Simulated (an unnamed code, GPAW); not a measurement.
# A Ru chain with an Au atom bridging one bond: transmission at several levels

How well does a Ru chain with an Au atom bridging one bond conduct at low bias, and how far do basis and functional move the answer?

Program: GPAW 26.7.0 and the unnamed code. Level of theory: unnamed-code plane waves; Landauer transmission by layers, zero bias, in the first sound run; inputs show where later runs differ. Results are calculated unless marked as measured.

Most raw output is cut from this account.

## 1. Starting point

The cell holds 15 atoms: 14 Ru and 1 Au. Cell: a = 9.000 Å, b = 9.000 Å, c = 31.700 Å, α = 90.0°, β = 90.0°, γ = 90.0°. Regions: left lead, 7 atoms (7 Ru); channel, 1 atom (1 Au); right lead, 7 atoms (7 Ru). Vacuum lies along a and b. The structure is stacked along c, and the current runs across the ab planes.

## 2. Plane waves, PBE

Plane waves give the reference curve, free of the bias of atom-centred orbitals.

Contents of input.yaml:

```yaml
crystal:
  lattice:
    - [9.0, 0.0, 0.0]
    - [0.0, 9.0, 0.0]
    - [0.0, 0.0, 31.7]
  atoms:
    - { symbol: Ru, position: [0.5, 0.5, 0.035488959] }
    - { symbol: Ru, position: [0.5, 0.5, 0.106466877] }
    - { symbol: Ru, position: [0.5, 0.5, 0.177444795] }
    - { symbol: Ru, position: [0.5, 0.5, 0.2484227129] }
    - { symbol: Ru, position: [0.5, 0.5, 0.3194006309] }
    - { symbol: Ru, position: [0.5, 0.5, 0.3903785489] }
    - { symbol: Ru, position: [0.5, 0.5, 0.4613564669] }
    - { symbol: Au, position: [0.728590052, 0.5, 0.5] }
    - { symbol: Ru, position: [0.5, 0.5, 0.5386435331] }
    - { symbol: Ru, position: [0.5, 0.5, 0.6096214511] }
    - { symbol: Ru, position: [0.5, 0.5, 0.6805993691] }
    - { symbol: Ru, position: [0.5, 0.5, 0.7515772871] }
    - { symbol: Ru, position: [0.5, 0.5, 0.822555205] }
    - { symbol: Ru, position: [0.5, 0.5, 0.893533123] }
    - { symbol: Ru, position: [0.5, 0.5, 0.964511041] }
kpoints:
  mp_grid: { grid: [1, 1, 3] }
hamiltonian:
  xc: pbe
scf:
  occupations: { method: fermi_dirac, width: 0.1 }
output:
  transmission:
    leads: [[0, 1]]
    e_range: [-3, 3]
    de: 0.075
    kmesh: [1, 1]
    reduced_basis: true
  write_potential: true
  write_density: true
  volumetric_format: npy
  elf: true
```

The run is started by

```console
> dft run input.yaml --threads 2 --pin off --max-ram 4096MiB --backend cpu --events-out ev --progress --plain --runs-dir out
```

Run time: 59 min. Hardware: 2 threads of Arm Neoverse V2, shared host; peak memory 3.1 GiB.

This step gave:

| Quantity | Value |
| --- | --- |
| free energy | -95393.2547 eV |
| smearing term TS | 1.560 eV |
| symmetry operations | 4 |
| lead level | 0 eV from the Fermi level |
| transmission at the Fermi level (one spin) | 4.629 |
| open channels of the lead at the Fermi level (one spin) | 6 |
| step of the potential along the lead | 1.7 meV |
| offset of the lead | 0 Å |

One spin. Transmission, zone mean against energy, zero at the Fermi level:

energy (eV), transmission, zone mean and a bar from the least value:
```
  -3.0000       1.18 ##
  -2.7750       1.28 ##
  -2.4750       1.42 ###
  -2.2500       1.49 ####
  -2.0250       1.57 #####
  -1.7250       1.71 ######
  -1.5000       1.86 #######
  -1.2750       2.19 ##########
  -0.9750       3.24 ##################
  -0.7500       3.75 ######################
  -0.5250       4.21 ##########################
  -0.2250       4.64 ##############################
  -0.1500       4.67 ##############################
   0.0000       4.63 ##############################
   0.2250       2.94 ################
   0.5250       2.92 ################
   0.7500       2.81 ###############
   0.9750       2.68 ##############
   1.2750       2.53 ############
   1.5000       2.42 ############
   1.7250       2.08 #########
   2.0250       2.18 ##########
   2.2500       1.58 #####
   2.4750       1.00 
   2.7750       1.65 #####
   3.0000       1.99 ########
```

One spin. The open channels, zone mean by energy, zero at the Fermi level:

energy (eV), open channels, zone mean and a bar from the least value:
```
    -3.00       3.00 ############
    -2.85       3.00 ############
    -2.70       3.00 ############
    -2.55       3.00 ############
    -2.33       3.00 ############
    -2.17       3.00 ############
    -2.02       3.00 ############
    -1.88       3.00 ############
    -1.73       3.00 ############
    -1.57       3.00 ############
    -1.35       3.00 ############
    -1.20       5.00 ########################
    -1.05       6.00 ##############################
    -0.90       6.00 ##############################
    -0.75       6.00 ##############################
    -0.60       6.00 ##############################
    -0.38       6.00 ##############################
    -0.23       6.00 ##############################
    -0.07       6.00 ##############################
     0.00       6.00 ##############################
     0.07       6.00 ##############################
     0.23       4.00 ##################
     0.38       4.00 ##################
     0.60       4.00 ##################
     0.75       4.00 ##################
     0.90       4.00 ##################
     1.05       4.00 ##################
     1.20       4.00 ##################
     1.35       4.00 ##################
     1.57       4.00 ##################
     1.73       4.00 ##################
     1.88       3.00 ############
     2.02       3.00 ############
     2.17       3.00 ############
     2.33       1.00 
     2.55       1.00 
     2.70       1.00 
     2.85       3.00 ############
     3.00       3.00 ############
```

Crystal 0, spin -, k parallel (0, 0); distinct values, listed up to 1.5 1/Å. Table of Im kz of the slowest decaying states by energy, zero at the Fermi level:

```tsv
energy (eV)	decay 1 (Å⁻¹)	decay 2 (Å⁻¹)	decay 3 (Å⁻¹)	decay 4 (Å⁻¹)
-3.000	0.744	0.912	0.912	1.36
-2.475	0.629	0.774	0.775	1.31
-2.025	0.510	0.621	0.621	1.26
-1.500	0.318	0.330	0.331	1.21
-0.975	1.15	1.15	1.22	1.33
-0.525	1.10	1.10	1.17	1.28
0.000	1.03	1.03	1.11	1.22
0.525	0.355	0.355	0.966	0.966
0.975	0.528	0.528	0.905	0.905
1.500	0.649	0.830	0.830	0.912
2.025	0.192	0.732	0.732	0.751
2.475	0.0467	0.0469	0.296	0.682
3.000	0.371	0.606	0.606	0.657
```

Crystal 0, spin -, k parallel (0, 0). The Re kz of states that move upwards by energy, zero at the Fermi level:

```tsv
energy (eV)	channel 1 (Å⁻¹)	channel 2 (Å⁻¹)	channel 3 (Å⁻¹)	channel 4 (Å⁻¹)	channel 5 (Å⁻¹)	channel 6 (Å⁻¹)
-3.0000	-0.975	-0.974	0.515	-	-	-
-2.7750	-0.919	-0.919	0.541	-	-	-
-2.4750	-0.853	-0.853	0.575	-	-	-
-2.2500	-0.807	-0.807	0.600	-	-	-
-2.0250	-0.764	-0.764	0.625	-	-	-
-1.7250	-0.709	-0.709	0.659	-	-	-
-1.5000	-0.670	-0.670	0.684	-	-	-
-1.2750	-0.632	-0.632	0.146	0.148	0.709	-
-0.9750	-0.583	-0.582	0.238	0.460	0.461	0.745
-0.7500	-0.547	-0.546	0.351	0.610	0.610	0.772
-0.5250	-0.511	-0.511	0.434	0.743	0.744	0.801
-0.2250	-0.464	-0.464	0.523	0.843	0.921	0.921
0.0000	-0.429	-0.429	0.578	0.877	1.08	1.08
0.2250	-0.394	-0.393	0.626	0.914	-	-
0.5250	-0.347	-0.346	0.682	0.968	-	-
0.7500	-0.311	-0.310	0.718	1.01	-	-
0.9750	-0.274	-0.274	0.751	1.06	-	-
1.2750	-0.224	-0.224	0.791	1.14	-	-
1.5000	-0.185	-0.185	0.818	1.22	-	-
1.7250	-0.144	-0.143	0.844	1.36	-	-
2.0250	-0.0834	-0.0829	0.876	-	-	-
2.2500	-0.0211	-0.0197	0.899	-	-	-
2.4750	0.922	-	-	-	-	-
2.7750	0.0419	0.0423	0.951	-	-	-
3.0000	0.107	0.108	0.973	-	-	-
```

The electrostatic potential energy of an electron (with the applied field's), less the Fermi level, planar mean oscillates, so the rows of the table below give means over windows of 2.2 Å about each position, cut where the curve ends. Its maxima inside the range that stand out by 2 % of the span (Å: eV): 2.2: 4.61, 4.5: 4.61, 6.8: 4.61, 9.0: 4.57, 11.3: 4.57, 13.5: 4.44, 16.1: 2.54, 18.2: 4.44, 20.4: 4.57, 22.7: 4.57, 24.9: 4.61, 27.2: 4.61, 29.5: 4.61. Its minima: 1.2: 2.46, 3.4: 2.45, 5.6: 2.46, 7.9: 2.44, 10.1: 2.41, 12.3: 2.37, 14.7: 2.00, 17.0: 2.00, 19.4: 2.37, 21.6: 2.41, 23.8: 2.44, 26.1: 2.46, 28.3: 2.45, 30.5: 2.46.

Electrostatic potential energy of an electron (with the applied field's), less the Fermi level, planar mean against z; means over each step:

z (Å), electrostatic potential energy of an electron (with the applied field's), less the Fermi level, planar mean (eV) and a bar from the least value:
```
     1.10       3.57 #############################
     3.30       3.57 #############################
     5.50       3.57 #############################
     7.70       3.55 #############################
     9.90       3.54 ############################
    12.10       3.50 ###########################
    14.30       3.08 #################
    16.50       2.42 
    18.70       3.46 ##########################
    20.90       3.56 #############################
    23.10       3.57 #############################
    25.30       3.60 ##############################
    27.50       3.61 ##############################
    29.70       3.61 ##############################
```

The valence density, planar mean oscillates, so the rows of the table below give means over windows of 2.2 Å about each position, cut where the curve ends. Its first 14 maxima inside the range that stand out by 2 % of the span (Å: e/Å³): 1.2: 0.174, 3.4: 0.175, 5.6: 0.174, 7.9: 0.174, 10.1: 0.175, 12.3: 0.175, 14.7: 0.184, 15.8: 0.231, 17.0: 0.184, 19.4: 0.175, 21.6: 0.175, 23.8: 0.174, 26.1: 0.174, 28.3: 0.175. Its minima: 2.2: 0.0258, 4.5: 0.0259, 6.8: 0.0257, 9.0: 0.0257, 11.3: 0.0261, 13.5: 0.0260, 15.1: 0.140, 16.6: 0.140, 18.2: 0.0260, 20.4: 0.0261, 22.7: 0.0257, 24.9: 0.0257, 27.2: 0.0259, 29.5: 0.0258.

The valence density, planar mean by z; means over each step:

```tsv
z (Å)	valence density, planar mean (e/Å³)
1.10	0.0892
3.30	0.0892
5.50	0.0892
7.70	0.0891
9.90	0.0891
12.10	0.0891
14.30	0.106
16.50	0.172
18.70	0.0881
20.90	0.0876
23.10	0.0871
25.30	0.0870
27.50	0.0867
29.70	0.0864
```

Electrostatic potential energy in the ca plane at fractional y = 0.500, with atoms of Ru and Au within 0.2 Å of it. With pseudopotentials it is smooth inside the atoms' cores, unlike the true potential.

Ten even steps from '0' (-90 eV) to '9' (2 eV), each cell a mean:
```
99999999999999999999999999999999999999999999
99999999999999999999999999999999999999999999
99999999999999999999999999999999999999999999
99999999999999999999998888999999999999999999
99999999999999999999997556899999999999999999
99999999999999999999985444799999999999999999
99999999999999999999984444699999999999999999
99999999999999999999985445799999999999999999
99999999999999999999988767899999999999999999
86679987678987678997668888767899767899866899
51137862126873126873115886212687311588411488
20016840005850004861003785000476100377100277
30026850015861005862004886100586200477200378
74468875358985347886347898535788634788644688
98889998889998889998889999888999888999988999
99999999999999999999999999999999999999999999
99999999999999999999999999999999999999999999
99999999999999999999999999999999999999999999
99999999999999999999999999999999999999999999
99999999999999999999999999999999999999999999
99999999999999999999999999999999999999999999
99999999999999999999999999999999999999999999
99999999999999999999999999999999999999999999
99999999999999999999999999999999999999999999
```
Columns run along c (16.0 Å, from fractional 0.23 to 0.73 of the cell; values clipped at the 3rd and 97th percentile), rows up along a (9.0 Å). Atoms in or near the plane, at fractional coordinates: Ru at (0.25, 0.50), Ru at (0.32, 0.50), Ru at (0.39, 0.50), Ru at (0.46, 0.50), Au at (0.50, 0.73), Ru at (0.54, 0.50), Ru at (0.61, 0.50), Ru at (0.68, 0.50).

ELF in the ca plane at fractional y = 0.500, with atoms of Ru and Au within 0.2 Å of it. It is the smooth field of the valence electrons, not physical close to the nuclei.

Values, 13 rows by 16 columns, each cell a mean:
```
0.00 0.00 0.00 0.00 0.00 0.00 0.01 0.03 0.06 0.05 0.02 0.00 0.00 0.00 0.00 0.00
0.02 0.02 0.02 0.02 0.02 0.01 0.02 0.09 0.20 0.15 0.06 0.01 0.01 0.02 0.02 0.02
0.07 0.07 0.07 0.07 0.08 0.05 0.06 0.22 0.48 0.37 0.15 0.04 0.07 0.08 0.07 0.07
0.16 0.17 0.16 0.16 0.21 0.15 0.14 0.31 0.63 0.49 0.22 0.13 0.17 0.20 0.14 0.18
0.23 0.24 0.23 0.22 0.27 0.22 0.25 0.26 0.41 0.35 0.24 0.22 0.24 0.27 0.21 0.26
0.52 0.40 0.44 0.48 0.37 0.54 0.32 0.54 0.31 0.41 0.47 0.37 0.54 0.32 0.56 0.33
0.52 0.47 0.50 0.51 0.44 0.53 0.39 0.53 0.40 0.51 0.51 0.45 0.53 0.39 0.53 0.41
0.43 0.34 0.37 0.40 0.32 0.46 0.28 0.43 0.32 0.39 0.33 0.35 0.44 0.30 0.46 0.30
0.20 0.24 0.22 0.22 0.27 0.24 0.22 0.09 0.22 0.16 0.09 0.28 0.22 0.29 0.19 0.26
0.14 0.15 0.14 0.15 0.18 0.18 0.13 0.04 0.10 0.07 0.05 0.18 0.17 0.18 0.13 0.15
0.05 0.05 0.05 0.05 0.07 0.08 0.04 0.02 0.03 0.02 0.02 0.06 0.08 0.06 0.05 0.05
0.01 0.01 0.01 0.01 0.02 0.01 0.00 0.00 0.00 0.00 0.00 0.01 0.02 0.01 0.01 0.01
0.00 0.00 0.00 0.00 0.00 0.00 0.00 0.00 0.01 0.01 0.00 0.00 0.00 0.00 0.00 0.00
```
Columns run along c (16.0 Å, from fractional 0.23 to 0.73 of the cell), rows up along a (9.0 Å). Atoms in or near the plane, at fractional coordinates: Ru at (0.25, 0.50), Ru at (0.32, 0.50), Ru at (0.39, 0.50), Ru at (0.46, 0.50), Au at (0.50, 0.73), Ru at (0.54, 0.50), Ru at (0.61, 0.50), Ru at (0.68, 0.50).

Valence density in the ca plane at fractional y = 0.500, with atoms of Ru and Au within 0.2 Å of it. It is the smooth field of the valence electrons, not physical close to the nuclei.

Ten steps, logarithmic in the rise over the least value, from '0' (0 e/Å³) to '9' (13 e/Å³), each cell a mean:
```
00000000000000000000000000000000000000000000
00000000000000000000000000000000000000000000
00000000000000000000001111000000000000000000
00000000000000000000012343100000000000000000
00000000000000000000125776310000000000000000
00000000000000000000147998521000000000000000
00000000000000000001248998621000000000000000
00000000000000000001236887521100000000000000
12221112221112221112234565332111122111122111
35543235543234553234554334555323455322455422
68874358875357885347886435788534788644688644
79985478986468997458997446898745899745899854
78985468986468986458987436898645898744799754
57763346764346764335775324676433676533577533
23332223332223332222332112333212333222233222
11111111111111111101111001111001111111111111
00000000000000000000000000000000000000000000
00000000000000000000000000000000000000000000
00000000000000000000000000000000000000000000
00000000000000000000000000000000000000000000
00000000000000000000000000000000000000000000
00000000000000000000000000000000000000000000
00000000000000000000000000000000000000000000
00000000000000000000000000000000000000000000
```
Columns run along c (16.0 Å, from fractional 0.23 to 0.73 of the cell), rows up along a (9.0 Å). Atoms in or near the plane, at fractional coordinates: Ru at (0.25, 0.50), Ru at (0.32, 0.50), Ru at (0.39, 0.50), Ru at (0.46, 0.50), Au at (0.50, 0.73), Ru at (0.54, 0.50), Ru at (0.61, 0.50), Ru at (0.68, 0.50).

T at the Fermi level is 4.63 of 6 open channels a spin, without spin-orbit coupling, which is large for these atoms.

## 3. GPAW, dzp

The script solves lead and junction separately, takes H and S in the orbital basis, and joins semi-infinite leads through their self-energies; the dzp basis is the working standard.

This step: GPAW LCAO, PAW setups; Landauer transmission from Green's functions with principal layers (ASE), zero bias (GPAW 26.7.0).

Contents of run.py:

```python
import json
import numpy as np
from ase import Atoms
from ase.transport.calculators import TransportCalculator
from gpaw import GPAW, FermiDirac
from gpaw.lcao.tools import get_lcao_hamiltonian
from scipy.linalg import eigh

# The junction with lead layers at both ends, along the third cell vector
device = Atoms(
    ['Ru', 'Ru', 'Ru', 'Ru', 'Ru', 'Ru', 'Ru', 'Au', 'Ru', 'Ru', 'Ru', 'Ru', 'Ru', 'Ru', 'Ru'],
    positions=[
        [4.50000, 4.50000, 1.12500],
        [4.50000, 4.50000, 3.37500],
        [4.50000, 4.50000, 5.62500],
        [4.50000, 4.50000, 7.87500],
        [4.50000, 4.50000, 10.12500],
        [4.50000, 4.50000, 12.37500],
        [4.50000, 4.50000, 14.62500],
        [6.55731, 4.50000, 15.85000],
        [4.50000, 4.50000, 17.07500],
        [4.50000, 4.50000, 19.32500],
        [4.50000, 4.50000, 21.57500],
        [4.50000, 4.50000, 23.82500],
        [4.50000, 4.50000, 26.07500],
        [4.50000, 4.50000, 28.32500],
        [4.50000, 4.50000, 30.57500]],
    cell=[[9.0, 0.0, 0.0], [0.0, 9.0, 0.0], [0.0, 0.0, 31.7]],
    pbc=True)

# One principal layer of the lead: the first 5 atoms of the device
lead = Atoms(
    ['Ru', 'Ru', 'Ru', 'Ru', 'Ru'],
    positions=[
        [4.50000, 4.50000, 1.12500],
        [4.50000, 4.50000, 3.37500],
        [4.50000, 4.50000, 5.62500],
        [4.50000, 4.50000, 7.87500],
        [4.50000, 4.50000, 10.12500]],
    cell=[[9.0, 0.0, 0.0], [0.0, 9.0, 0.0], [0.0, 0.0, 11.25]],
    pbc=True)

settings = dict(mode='lcao', basis='dzp', xc='PBE', h=0.2,
                occupations=FermiDirac(0.1), maxiter=250,
                mixer=dict(beta=0.1, nmaxold=8, weight=100.0),
                convergence=dict(density=0.0001))
energies = np.arange(-3, 3 + 1e-9, 0.075)
eta = 0.0001
n1, n2 = 1, 1
# k and -k transmit alike, so half of the mesh across the current serves
mesh = [(i, j) for i in range(n1) for j in range(n2) if (i, j) <= (-i % n1, -j % n2)]
weights = np.array([1 if (i, j) == (-i % n1, -j % n2) else 2 for i, j in mesh]) / (n1 * n2)

# [... helper functions left out ...]
fermi_lead = ground_state(lead, (1, 1, 10), 'lead.txt')
fermi_device = ground_state(device, (1, 1, 3), 'device.txt')
# [... loop over the mesh left out, but for ...]
        # Shift the lead onto the potential of the device's first layer
        shift = ((H[:, 0, 0] - H0[:, 0, 0]) / S0[0, 0]).real.mean()
# [...]
kT = 8.617333e-5 * 200
bias = [0.1, 0.2, 0.5, 1.0, 1.5, 2.0]
# [... integrals and printing left out ...]
```

The run is started by

```console
> OMP_NUM_THREADS=1 OPENBLAS_NUM_THREADS=2 python run.py
```

This step gave:

- conductance: 4.505 G₀
- largest coupling past the next principal layer: 2.00e-5 eV
- largest misfit of the first principal layer: 0.04622 eV
- shift that aligns the lead: 0.005523 eV
- basis functions of the junction: 421
- basis functions of a principal layer: 145
- transmission at the Fermi level (one spin): 4.518

One spin. Table of transmission, zone mean by energy, zero at the Fermi level:

```tsv
energy (eV)	transmission, zone mean
-3.00	1.20
-2.77	1.27
-2.55	1.40
-2.40	1.45
-2.17	1.54
-1.95	1.64
-1.73	1.77
-1.57	1.88
-1.35	2.07
-1.12	2.87
-0.90	3.39
-0.75	3.68
-0.53	4.06
-0.30	4.42
-0.07	4.54
0.00	4.52
0.07	4.42
0.30	2.96
0.53	2.88
0.75	2.77
0.90	2.68
1.12	2.57
1.35	2.47
1.57	2.25
1.73	1.99
1.95	2.03
2.17	0.988
2.40	0.999
2.55	1.00
2.77	2.00
3.00	2.01
```

Not self-consistent under bias; the bias window is split evenly. The current through one cell, from the zero-bias transmission by bias:

```tsv
bias (V)	current through one cell, from the zero-bias transmission (mA)
0.100	0.0349
0.200	0.0695
0.500	0.167
1.000	0.308
1.500	0.438
2.000	0.557
```

Transmission of the three most open eigenchannels against energy, zero at the Fermi level:

```tsv
energy (eV)	channel 1	channel 2	channel 3
-3.0000	0.917	0.202	0.0578
-2.7750	0.936	0.310	0.0165
-2.4750	0.944	0.457	0.0157
-2.2500	0.951	0.547	0.00989
-2.0250	0.956	0.622	0.0137
-1.7250	0.964	0.705	0.0935
-1.5000	0.971	0.761	0.200
-1.2750	0.986	0.823	0.343
-0.9750	0.996	0.924	0.654
-0.7500	0.996	0.941	0.749
-0.5250	0.996	0.963	0.839
-0.2250	0.998	0.979	0.917
0.0000	0.997	0.975	0.933
0.2250	0.991	0.933	0.769
0.5250	0.993	0.915	0.751
0.7500	0.992	0.911	0.726
0.9750	0.991	0.910	0.686
1.2750	0.993	0.914	0.599
1.5000	0.993	0.917	0.427
1.7250	0.993	0.910	0.0857
2.0250	0.992	0.800	0.192
2.2500	0.993	0.00174	1.6e-8
2.4750	0.998	0.00169	4.1e-8
2.7750	0.999	0.923	0.0726
3.0000	0.999	0.970	0.0417
```

At the Fermi level T is 4.52 against 4.63 in plane waves. Couplings past the next layer reach 2.0e-5 eV, small enough to drop; the matrix elements of the cell's first layer differ from the bulk lead's by up to 0.046 eV. That layer keeps its own values in the calculation, and only beyond it is the lead taken as perfect. The Fermi levels of lead and junction count from different zeros of potential, one for each periodic cell; with both set to zero, the small remaining shift is what aligns them. Without spin-orbit coupling, which is large for these atoms, channel counts and T are those of the scalar-relativistic bands. By hand: G = 4.505 × 77.48 μS = 349 μS, a resistance of 2.86 kΩ; at 0.1 V a linear junction would pass 34.9 μA, and the integral over the bias window gives 34.9 μA.

(Continued in part 2 of 2.)

[Logs are printed without paths, hosts, clocks, repeated set-up lines and the standing remarks that a program may print on its own settings, such as how far it seeks lower states.]

[Hosts, paths, dates, database ids (printed as entryN), source tags and the programs' standing remarks are cut or masked in the printed files.]
